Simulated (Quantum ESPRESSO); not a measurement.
two Co on Sn sites of SnO2, 3.19 Å apart: which magnetic order is lowest. The cell holds 18 atoms: 2 Co, 4 Sn and 12 O. Cell: a = 4.737 Å, b = 4.737 Å, c = 9.558 Å, α = 90.0°, β = 90.0°, γ = 90.0°. It derives from SnO2. The calculation used PBE; plane waves with GBRV 1.5 PBE potentials, no spin-orbit coupling (and 1 further level or step) in Quantum ESPRESSO 7.5, with GBRV 1.5 PBE, cutoff 544.23 eV, 5×5×3 k-mesh, 105 bands, fermi-dirac occupations, smearing width 0.05 eV, collinear spin, SCF threshold 3.60e-8, mesh matched on, starting moments on Co, summing to 5.4 μB in one of its runs. The lowest state found is ferromagnetic (from ferro ++) and the largest site moment is 0.832 μB. The next state with moments is antiferromagnetic, 25.9 meV a seeded atom higher. It took 2 runs, 16 min in all on 4 MPI ranks of Arm Neoverse V2, shared host (the runs of this entry). The smearing terms TS of the orders run from 34 to 41 meV a seeded atom, so the differences would change at a smaller width: an order with a larger TS is lowered more by the smearing. Only these 2 starts were compared; other wavevectors, canted and longer-period orders were not. The run is spin-polarised, with a total moment of 2.25 μB a cell (absolute 2.64). No Hubbard term acts here. In such compounds local and semilocal functionals without one often delocalise the d electrons, and can shrink or lose moments and miss the size, sign and order of the couplings. The smearing term is large for its width, so states at the Fermi level are partly filled: at this level the cell is a metal or has a gap of a few widths at most. The cell was built by rule and the atoms were not relaxed, which can move these energies.

[Hosts, paths, dates, database ids (printed as entryN), source tags and the programs' standing remarks are cut or masked in the printed files.]

[Where a cell is said to come from a database of computed structures, the database is the Materials Project.]
